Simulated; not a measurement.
```cif
data_mgh2
_symmetry_space_group_name_H-M 'P-3m1'
_symmetry_Int_Tables_number 164
_cell_length_a 2.9672
_cell_length_b 2.9672
_cell_length_c 4.1852
_cell_angle_alpha 90.000
_cell_angle_beta 90.000
_cell_angle_gamma 120.000
_cell_volume 31.91
loop_
_atom_site_label
_atom_site_type_symbol
_atom_site_symmetry_multiplicity
_atom_site_Wyckoff_symbol
_atom_site_fract_x
_atom_site_fract_y
_atom_site_fract_z
_atom_site_occupancy
Mg1 Mg 1 a 0.00000 0.00000 0.00000 1
H1 H 2 d 0.33333 0.66667 0.22335 1
_calc_subject 'Lattice dynamics of MgH2 (model cell, started as CdI2 type)'
_calc_method 'DFT LDA, scalar-relativistic, plane waves, PAW'
_calc_program 'unnamed code'
_calc_settings_of_one_run 'cutoff 420 eV, 9×9×8 k-mesh, 3×3×4 q-mesh, fixed occupations, PAW set soft 2'
_calc_cost '6 runs, 70 s in all on 8 threads of Intel Xeon at 2.70GHz, shared host (the runs of this entry)'
_calc_notes 'The structure was built from a prototype and need not be the compound’s stable phase. The program’s warnings: phonon interpolation lacks quadrupole term. The program warns that the interpolation holds no quadrupole term, so branches close to Γ can be off in this crystal. The starting cell was built on a prototype and not taken from a measurement, so the phase need not exist. With the macroscopic field of the longitudinal modes the top of the zone-centre spectrum lies at 1214 cm⁻¹, against 1102 cm⁻¹ without it. The q mesh stands for a supercell only 8.9 Å across, so branches between the solved wavevectors are rough. These are harmonic frequencies at zero temperature: anharmonic shifts, linewidths and thermal expansion are left out.'
_calc_space_group_after_relaxation_within_0p01_a 'P-3m1'
_calc_volume_per_atom '10.6 Å³'
_calc_gap_on_the_k_mesh '3.52 eV'
_calc_highest_optical_mode_at_the_zone_centre_no_lo_to_term '1102 cm⁻¹'
_calc_top_of_the_zone_centre_spectrum_with_the_field '1214 cm⁻¹'
_calc_lowest_optical_zone_centre_mode '831 cm⁻¹'
_calc_mean_high_frequency_dielectric_constant '3.96'
_calc_mean_static_dielectric_constant '7.35'
_calc_largest_born_charge_third_of_the_trace '1.70 e'
_calc_lowest_mode_on_the_q_mesh_acoustic_modes_at_gamma_apart '32.0 cm⁻¹'
_calc_highest_frequency_on_the_path_or_at_a_solved_wavevector '1221 cm⁻¹'
_calc_zero_point_energy_per_atom '138 meV'
_calc_heat_capacity_at_300_k '10.9 J/(mol atoms K)'
_calc_vibrational_entropy_at_300_k '10.7 J/(mol atoms K)'
_calc_debye_temperature_second_moment '1562 K'
_calc_imaginary_modes_on_the_3x3x4_q_mesh 'none'
```

[Logs are printed without paths, hosts, clocks, repeated set-up lines and the standing remarks that a program may print on its own settings, such as how far it seeks lower states.]

[Hosts, paths, dates, database ids (printed as entryN), source tags and the programs' standing remarks are cut or masked in the printed files.]
